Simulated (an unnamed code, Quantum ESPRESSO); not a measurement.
## LiTi in the B2 ordering: electron–phonon coupling with Quantum ESPRESSO

Aim: mode couplings and λ of LiTi in the B2 ordering by double-delta sums in Quantum ESPRESSO. The first relaxation steps of the session are not shown, so no cell shown is the starting entry, unless a step says so.

Program: the unnamed code and Quantum ESPRESSO 7.5. Level of theory: DFT LDA, scalar-relativistic, plane waves, PAW, in the first sound run; inputs show where later runs differ. Results are calculated unless marked as measured.

The structure was built from a prototype and need not be the compound's stable phase.

## Step 1: The cell after earlier relaxation steps

Symmetry: Pm-3m, No. 221, cubic system. Conventional cell: a = 3.096 Å, b = 3.096 Å, c = 3.096 Å, α = 90.00°, β = 90.00°, γ = 90.00°. Nearest to Li lie 8 Ti at 2.68 Å. Nearest to Ti lie 8 Li at 2.68 Å. Farther neighbours are not listed.

## Step 2: Relaxing cell and atoms

Lattice constant and positions set the bands and the force constants, so the cell is relaxed first. Earlier relaxation steps are not shown.

File input.yaml:

```yaml
crystal:
  lattice:
    - [3.09584682, 0.0, 0.0]
    - [0.0, 3.09584682, 0.0]
    - [0.0, 0.0, 3.09584682]
  atoms:
    - { symbol: Li, position: [0.0, 0.0, 0.0] }
    - { symbol: Ti, position: [0.5, 0.5, 0.5] }
kpoints:
  mp_grid: { grid: [10, 10, 10] }
hamiltonian:
  xc: lda
scf:
  occupations: { method: gaussian, width: 0.1 }
output:
  forces: true
  stress: true
  eigenvalues: true
relax:
  adjacent_minimum: "off"
  f_tol: 0.005
  max_steps: 80
  cell: { stress_tol: 0.05 }
```

Command:

```sh
dft run input.yaml --threads 4 --pin off --max-ram 8192MiB --backend cpu --events-out ev --progress --plain --runs-dir out
```

Numbers of over 12 decimals in the logs are rounded to 6 here.

What it wrote:

```text
[the first part of the log is left out]
  E_xc         = -106.505951
  E_vxc        = -134.469099  (∫ρ·V_xc dr)
  E_paw        = -1017.762435  (= ΣΔE_a)
  E_vpaw       = -183.273003  (= ΣTr[D̂ρ^β])
  E_aug_tail   = 0.000110  (compensation charges beyond the density's cutoff)
  E_ewald      = -1146.412827
  E_core_change = 0.325950  (= ΣΔE_core)
  E_smearing   = -0.013711  (= −TS)
  E_closure    = -0.000000  (closes the sum)
  Σ components = -2650.884501   (vs F -2650.884501, Δ=0.00e0)
--- Forces (eV/Å), atoms counted from 1 ---
  atom   1  Li     0.00000000     0.00000000    -0.00000000
  atom   2  Ti    -0.00000000     0.00000000     0.00000000
  max |Σ_I F_I| component: 3.30e-29 eV/Å
--- Stress (GPa, compression-positive) ---
       -0.003889      -0.000000      -0.000000
       -0.000000      -0.003889       0.000000
       -0.000000       0.000000      -0.003889
  P = ⅓ Tr σ = -0.0039 GPa (-0.039 kbar)
--- Band table (eV; the first three rows and the last of 56) ---
  k-point 0: bands = ["-47.6486", "-35.0372", "-24.1018", "-24.1018", "-24.1018", "3.5979", "7.8931", "7.8931", "10.9221", "10.9221", "10.9221", "16.3400"]
  k-point 1: bands = ["-47.6466", "-35.0367", "-24.1216", "-24.1000", "-24.1000", "3.7409", "7.9333", "7.9389", "10.7590", "10.7590", "10.9328", "15.6983"]
  k-point 2: bands = ["-47.6413", "-35.0355", "-24.1733", "-24.0953", "-24.0953", "4.1393", "8.0278", "8.0622", "10.3841", "10.3841", "10.9611", "14.4635"]
  k-point 55: bands = ["-47.5868", "-35.0150", "-24.2619", "-24.2619", "-24.2619", "7.1657", "7.1657", "7.1657", "11.7466", "11.7466", "14.4800", "14.4800"]
--- Relaxed structure (3 steps of the walk, 3 accepted, 1 SCFs on fresh bases) ---
  F+E_penalty+E_count = -2650.88450145 eV   max|allowed force component| = 1.714e-29 eV/Å   (the final SCF, on the basis selected at the relaxed cell)
  cell:  # Å, volume = 29.4733 Å³
    - [3.088943, 0, 0]
    - [0, 3.088943, 0.0]
    - [0, 0.0, 3.088943]
  atoms:
    - { symbol: Li, position: [0, 0, 0] }
    - { symbol: Ti, position: [0.500000, 0.500000, 0.500000] }
```

Wall time 1.8 s (4 threads of Arm Neoverse V1, shared host); peak memory 0.32 GiB.

Relaxation path:

| step | energy less that of the first step (eV) | largest force component (eV/Å) | pressure (GPa) | volume (Å³) |
| --- | --- | --- | --- | --- |
| 1 | 0.0000 | 0.0000 | -0.44 | 29.67 |
| 2 | -0.0003 | 0.0000 | 0.14 | 29.41 |
| 3 | -0.0003 | 0.0000 | 0.00 | 29.47 |
| 4 | -0.0003 | 0.0000 | 0.00 | 29.47 |

The log counts 1 steps on a newly chosen plane-wave basis, not all of them marked here; energy and pressure can jump at such steps.

| conventional cell, symmetrised | before | after | change |
| --- | --- | --- | --- |
| a (Å) | 3.096 | 3.089 | -0.2 % |
| b (Å) | 3.096 | 3.089 | -0.2 % |
| c (Å) | 3.096 | 3.089 | -0.2 % |
| volume (Å³/atom) | 14.84 | 14.74 | -0.7 % |

The relaxed structure:

```
Li Ti
1.0
     3.08894    0.00000    0.00000
     0.00000    3.08894    0.00000
     0.00000    0.00000    3.08894
Li Ti
1 1
Direct
  0.00000 0.00000 0.00000
  0.50000 0.50000 0.50000
```

This step gave:

```
pressure          : -0.003889 GPa
volume per atom   : 14.74 Å³
metallic on mesh  : yes
gap on the k-mesh : 0 eV
```

The largest force is now zero by symmetry and the largest stress component 0.0039 GPa.

## Step 3: Ground state with pw.x

ph.x needs a tightly converged ground state on the same k mesh; the cell is that of the step before.

This step: DFT LDA, scalar-relativistic, plane waves, GBRV ultrasoft pseudopotentials (Quantum ESPRESSO 7.5).

File pw.in:

```
 &control
    calculation='scf',
    prefix='x',
    outdir='./tmp',
    pseudo_dir='./pseudo',
    tprnfor=.true.,
    tstress=.true.,
 /
 &system
    ibrav=1,
    celldm(1)=5.83725538,
    nat=2,
    ntyp=2,
    ecutwfc=52.0,
    ecutrho=416.0,
    occupations='smearing',
    smearing='mp',
    degauss=0.01469973,
    nbnd=17,
 /
 &electrons
    conv_thr=1.0d-11,
    mixing_beta=0.5,
 /
ATOMIC_SPECIES
 Li      6.9400  Li.upf
 Ti     47.8670  Ti.upf
ATOMIC_POSITIONS crystal
 Li     0.000000000   0.000000000   0.000000000
 Ti     0.500000000   0.500000000   0.500000000
K_POINTS automatic
 6 6 6 0 0 0
```

Command:

```sh
OMP_NUM_THREADS=1 mpirun -n 4 pw.x -nk 4 -in pw.in > pw.x.log
```

What it wrote:

```text
Program PWSCF v.7.5

     This program is part of the open-source Quantum ESPRESSO suite
     for quantum simulation of materials; please cite
         "P. Giannozzi et al., J. Phys.:Condens. Matter 21 395502 (2009);
         "P. Giannozzi et al., J. Phys.:Condens. Matter 29 465901 (2017);
         "P. Giannozzi et al., J. Chem. Phys. 152 154105 (2020);
     in publications or presentations arising from this work. More details at

     G-vector sticks info
     --------------------
     sticks:   dense  smooth     PW     G-vecs:    dense   smooth      PW
     Sum        1117     561    177                28425    10059    1839

     Using Slab Decomposition

     bravais-lattice index     =            1
     lattice parameter (alat)  =       5.8373  a.u.
     unit-cell volume          =     198.8960 (a.u.)^3
     number of atoms/cell      =            2
     number of atomic types    =            2
     number of electrons       =        15.00
     number of Kohn-Sham states=           17
     kinetic-energy cutoff     =      52.0000  Ry
     charge density cutoff     =     416.0000  Ry
     scf convergence threshold =      1.0E-11
     mixing beta               =       0.5000
     number of iterations used =            8  plain     mixing
     Exchange-correlation=  SLA  PZ   NOGX NOGC
                           (   1   1   0   0   0   0   0)

     celldm(1)=   5.837255  celldm(2)=   0.000000  celldm(3)=   0.000000
     celldm(4)=   0.000000  celldm(5)=   0.000000  celldm(6)=   0.000000

     crystal axes: (cart. coord. in units of alat)
               a(1) = (   1.000000   0.000000   0.000000 )
               a(2) = (   0.000000   1.000000   0.000000 )
               a(3) = (   0.000000   0.000000   1.000000 )

     reciprocal axes: (cart. coord. in units 2 pi/alat)
               b(1) = (  1.000000  0.000000  0.000000 )
               b(2) = (  0.000000  1.000000  0.000000 )
               b(3) = (  0.000000  0.000000  1.000000 )

     PseudoPot. # 1 for Li read from file:
     ./pseudo/Li.upf
     Pseudo is Ultrasoft, Zval =  3.0
     Using radial grid of  751 points,  5 beta functions with:
                l(1) =   0
                l(2) =   0
                l(3) =   0
                l(4) =   1
                l(5) =   1
     Q(r) pseudized with 10 coefficients,  rinner =    1.150   1.150   1.150

     PseudoPot. # 2 for Ti read from file:
     ./pseudo/Ti.upf
     Pseudo is Ultrasoft + core correction, Zval = 12.0
     Using radial grid of  851 points,  6 beta functions with:
                l(1) =   0
                l(2) =   0
                l(3) =   1
                l(4) =   1
                l(5) =   2
                l(6) =   2
     Q(r) pseudized with  6 coefficients,  rinner =    1.000   1.000   1.000
                                                       1.000   1.000

     atomic species   valence    mass     pseudopotential
     Li                3.00     6.94000     Li( 1.00)
     Ti               12.00    47.86700     Ti( 1.00)

     48 Sym. Ops., with inversion, found

   Cartesian axes

     site n.     atom                  positions (alat units)
         1        Li     tau(   1) = (   0.0000000   0.0000000   0.0000000  )
         2        Ti     tau(   2) = (   0.5000000   0.5000000   0.5000000  )

     number of k points=    20  Methfessel-Paxton smearing, width (Ry)=  0.0147
                       cart. coord. in units 2pi/alat
        k(    1) = (   0.0000000   0.0000000   0.0000000), wk =   0.0092593
        k(    2) = (   0.0000000   0.0000000   0.1666667), wk =   0.0555556
        k(    3) = (   0.0000000   0.0000000   0.3333333), wk =   0.0555556
        k(    4) = (   0.0000000   0.0000000  -0.5000000), wk =   0.0277778
        k(    5) = (   0.0000000   0.1666667   0.1666667), wk =   0.1111111
        k(    6) = (   0.0000000   0.1666667   0.3333333), wk =   0.2222222
        k(    7) = (   0.0000000   0.1666667  -0.5000000), wk =   0.1111111
        k(    8) = (   0.0000000   0.3333333   0.3333333), wk =   0.1111111
        k(    9) = (   0.0000000   0.3333333  -0.5000000), wk =   0.1111111
        k(   10) = (   0.0000000  -0.5000000  -0.5000000), wk =   0.0277778
        k(   11) = (   0.1666667   0.1666667   0.1666667), wk =   0.0740741
        k(   12) = (   0.1666667   0.1666667   0.3333333), wk =   0.2222222
        k(   13) = (   0.1666667   0.1666667  -0.5000000), wk =   0.1111111
        k(   14) = (   0.1666667   0.3333333   0.3333333), wk =   0.2222222
        k(   15) = (   0.1666667   0.3333333  -0.5000000), wk =   0.2222222
        k(   16) = (   0.1666667  -0.5000000  -0.5000000), wk =   0.0555556
        k(   17) = (   0.3333333   0.3333333   0.3333333), wk =   0.0740741
        k(   18) = (   0.3333333   0.3333333  -0.5000000), wk =   0.1111111
        k(   19) = (   0.3333333  -0.5000000  -0.5000000), wk =   0.0555556
        k(   20) = (  -0.5000000  -0.5000000  -0.5000000), wk =   0.0092593

     Dense  grid:    28425 G-vectors     FFT dimensions: (  40,  40,  40)

     Smooth grid:    10059 G-vectors     FFT dimensions: (  27,  27,  27)

     Check: negative core charge=   -0.000004

     Initial potential from superposition of free atoms

     starting charge      13.5492, renormalised to      15.0000

     negative rho (up, down):  6.158E-04 0.000E+00
     Starting wfcs are   15 randomized atomic wfcs +    2 random wfcs

     Self-consistent Calculation

     iteration #  1     ecut=    52.00 Ry     beta= 0.50
     Davidson diagonalization with overlap
     ethr =  1.00E-02,  avg # of iterations =  6.0

     negative rho (up, down):  1.188E-03 0.000E+00

     total energy              =    -132.95121654 Ry
     estimated scf accuracy    <       1.61663990 Ry

     iteration #  2     ecut=    52.00 Ry     beta= 0.50
     Davidson diagonalization with overlap
     ethr =  1.00E-02,  avg # of iterations =  2.0

     negative rho (up, down):  4.779E-04 0.000E+00

     total energy              =    -133.27876137 Ry
     estimated scf accuracy    <       0.76674965 Ry

     iteration #  3     ecut=    52.00 Ry     beta= 0.50
     Davidson diagonalization with overlap
     ethr =  5.11E-03,  avg # of iterations =  1.1

     negative rho (up, down):  4.196E-04 0.000E+00

     total energy              =    -133.43746924 Ry
     estimated scf accuracy    <       0.05030858 Ry

     iteration #  4     ecut=    52.00 Ry     beta= 0.50
     Davidson diagonalization with overlap
     ethr =  3.35E-04,  avg # of iterations =  2.5

     negative rho (up, down):  3.931E-04 0.000E+00

     total energy              =    -133.44990161 Ry
     estimated scf accuracy    <       0.02318165 Ry

     iteration #  5     ecut=    52.00 Ry     beta= 0.50
     Davidson diagonalization with overlap
     ethr =  1.55E-04,  avg # of iterations =  1.2

     negative rho (up, down):  3.922E-04 0.000E+00

     total energy              =    -133.45458787 Ry
     estimated scf accuracy    <       0.00034020 Ry

     iteration #  6     ecut=    52.00 Ry     beta= 0.50
     Davidson diagonalization with overlap
     ethr =  2.27E-06,  avg # of iterations =  3.1

     negative rho (up, down):  3.867E-04 0.000E+00

     total energy              =    -133.45464100 Ry
     estimated scf accuracy    <       0.00001393 Ry

     iteration #  7     ecut=    52.00 Ry     beta= 0.50
     Davidson diagonalization with overlap
     ethr =  9.28E-08,  avg # of iterations =  1.7

     negative rho (up, down):  3.869E-04 0.000E+00

     total energy              =    -133.45464182 Ry
     estimated scf accuracy    <       0.00000187 Ry

     iteration #  8     ecut=    52.00 Ry     beta= 0.50
     Davidson diagonalization with overlap
     ethr =  1.24E-08,  avg # of iterations =  1.6

     negative rho (up, down):  3.867E-04 0.000E+00

     total energy              =    -133.45464204 Ry
     estimated scf accuracy    <       0.00000009 Ry

     iteration #  9     ecut=    52.00 Ry     beta= 0.50
     Davidson diagonalization with overlap
     ethr =  5.85E-10,  avg # of iterations =  2.1

     negative rho (up, down):  3.868E-04 0.000E+00

     total energy              =    -133.45464205 Ry
     estimated scf accuracy    <          4.1E-09 Ry

     iteration # 10     ecut=    52.00 Ry     beta= 0.50
     Davidson diagonalization with overlap
     ethr =  2.71E-11,  avg # of iterations =  2.3

     negative rho (up, down):  3.868E-04 0.000E+00

     total energy              =    -133.45464206 Ry
     estimated scf accuracy    <          1.5E-10 Ry

     iteration # 11     ecut=    52.00 Ry     beta= 0.50
     Davidson diagonalization with overlap
     ethr =  1.01E-12,  avg # of iterations =  2.5

     negative rho (up, down):  3.868E-04 0.000E+00

     total energy              =    -133.45464206 Ry
     estimated scf accuracy    <          1.6E-11 Ry

     iteration # 12     ecut=    52.00 Ry     beta= 0.50
     Davidson diagonalization with overlap
     ethr =  1.10E-13,  avg # of iterations =  1.9

     negative rho (up, down):  3.868E-04 0.000E+00

     End of self-consistent calculation

          k = 0.0000 0.0000 0.0000 (  1237 PWs)   bands (ev):

   -47.6953 -35.1162 -24.1458 -24.1458 -24.1458   3.5459   7.8415   7.8415
    10.8747  10.8747  10.8747  16.2960  16.2960  16.2960  21.6803  21.6803
    28.2063

          k = 0.0000 0.0000 0.1667 (  1273 PWs)   bands (ev):

   -47.6900 -35.1150 -24.1978 -24.1412 -24.1412   3.9308   7.9430   7.9629
    10.4719  10.4719  10.9030  14.8422  17.1133  17.1133  21.3244  23.3911
    27.9222

          k = 0.0000 0.0000 0.3333 (  1246 PWs)   bands (ev):

   -47.6792 -35.1126 -24.3006 -24.1318 -24.1318   4.8428   8.0569   8.2225
     9.8329   9.8329  10.9602  12.9759  19.0428  19.0428  20.5304  24.9280
    24.9787

          k = 0.0000 0.0000-0.5000 (  1238 PWs)   bands (ev):

   -47.6739 -35.1114 -24.3514 -24.1270 -24.1270   5.4396   7.9825   8.3621
     9.5645   9.5645  10.9891  12.2646  20.1046  21.0887  21.0887  22.3896
    22.3896

          k = 0.0000 0.1667 0.1667 (  1269 PWs)   bands (ev):

   -47.6847 -35.1135 -24.1934 -24.1927 -24.1365   4.3269   8.0627   8.0846
    10.0494  10.4241  10.6453  14.7057  16.3558  17.8221  22.0492  24.3868
    25.2910

          k = 0.0000 0.1667 0.3333 (  1263 PWs)   bands (ev):

   -47.6741 -35.1105 -24.2958 -24.1836 -24.1273   5.2784   8.0643   8.3941
     9.5457   9.9150  10.6662  13.0736  17.3930  19.4887  20.9169  23.6856
    25.3220

          k = 0.0000 0.1667-0.5000 (  1256 PWs)   bands (ev):

   -47.6687 -35.1090 -24.3466 -24.1789 -24.1226   5.9476   7.7468   8.5861
     9.5614   9.6663  10.7120  12.2263  18.6327  19.5161  20.9706  23.2466
    23.2862

          k = 0.0000 0.3333 0.3333 (  1262 PWs)   bands (ev):

   -47.6637 -35.1064 -24.2865 -24.2859 -24.1182   6.3121   7.8996   8.7704
     9.3192  10.0330  10.2059  12.6474  16.4768  18.8268  20.3030  24.1421
    25.1039

          k = 0.0000 0.3333-0.5000 (  1264 PWs)   bands (ev):

[...]
24.5647

          k = 0.0000-0.5000-0.5000 (  1260 PWs)   bands (ev):

[...]
23.8860

          k = 0.1667 0.1667 0.1667 (  1274 PWs)   bands (ev):

[...]
24.9935

          k = 0.1667 0.1667 0.3333 (  1265 PWs)   bands (ev):

[...]
24.9753

          k = 0.1667 0.1667-0.5000 (  1250 PWs)   bands (ev):

[...]
24.7178

          k = 0.1667 0.3333 0.3333 (  1245 PWs)   bands (ev):

[...]
22.7047

          k = 0.1667 0.3333-0.5000 (  1254 PWs)   bands (ev):

[...]
22.7729

          k = 0.1667-0.5000-0.5000 (  1256 PWs)   bands (ev):

[...]
21.7629

          k = 0.3333 0.3333 0.3333 (  1253 PWs)   bands (ev):

   -47.6485 -35.1002 -24.2719 -24.2678 -24.2678   6.9846   7.8815   7.8815
    10.1914  10.1914  10.5093  14.9349  14.9349  18.7073  19.6691  19.6691
    20.3934

          k = 0.3333 0.3333-0.5000 (  1266 PWs)   bands (ev):

   -47.6434 -35.0982 -24.3188 -24.2652 -24.2618   7.2467   7.5506   7.6370
    10.2343  10.4917  12.4700  12.6927  16.7030  17.4011  18.6365  19.3884
    20.4279

          k = 0.3333-0.5000-0.5000 (  1268 PWs)   bands (ev):

   -47.6383 -35.0962 -24.3127 -24.3127 -24.2575   7.1337   7.4284   7.4284
    10.4149  11.6863  13.1472  13.1472  14.9444  17.3935  18.9167  18.9167
    19.4200

          k =-0.5000-0.5000-0.5000 (  1328 PWs)   bands (ev):

   -47.6333 -35.0942 -24.3062 -24.3062 -24.3062   7.1154   7.1154   7.1154
    11.7010  11.7010  14.4334  14.4334  14.4334  17.2500  17.2500  17.2500
    19.1597

     the Fermi energy is     8.4127 ev

!    total energy              =    -133.45464206 Ry
     estimated scf accuracy    <          8.4E-14 Ry
     smearing contrib. (-TS)   =      -0.00087690 Ry
     internal energy E=F+TS    =    -133.45376516 Ry

     The total energy is F=E-TS. E is the sum of the following terms:
     one-electron contribution =     -59.71096815 Ry
     hartree contribution      =      31.59495183 Ry
     xc contribution           =     -21.07796025 Ry
     ewald contribution        =     -84.25978858 Ry

     convergence has been achieved in  12 iterations

     negative rho (up, down):  3.868E-04 0.000E+00

     Forces acting on atoms (cartesian axes, Ry/au):

     atom    1 type  1   force =     0.00000000    0.00000000    0.00000000
     atom    2 type  2   force =     0.00000000    0.00000000    0.00000000

     Total force =     0.000000     Total SCF correction =     0.000000

     Computing stress (Cartesian axis) and pressure

     negative rho (up, down):  3.868E-04 0.000E+00
          total   stress  (Ry/bohr**3)                   (kbar)     P=        3.03
   0.00002062   0.00000000   0.00000000            3.03        0.00        0.00
   0.00000000   0.00002062   0.00000000            0.00        3.03        0.00
   0.00000000   0.00000000   0.00002062            0.00        0.00        3.03

     Writing all to output data dir ./tmp/x.save/ :
     XML data file, charge density, pseudopotentials, collected wavefunctions

   JOB DONE.
```

Numbers from this step:

```yaml
pressure: 0.303 GPa
```

With these potentials, mesh and smearing the cell is at 0.30 GPa.

[end of part 1 of 6]

[Logs are printed without paths, hosts, clocks, repeated set-up lines and the standing remarks that a program may print on its own settings, such as how far it seeks lower states.]

[Hosts, paths, dates, database ids (printed as entryN), source tags and the programs' standing remarks are cut or masked in the printed files.]
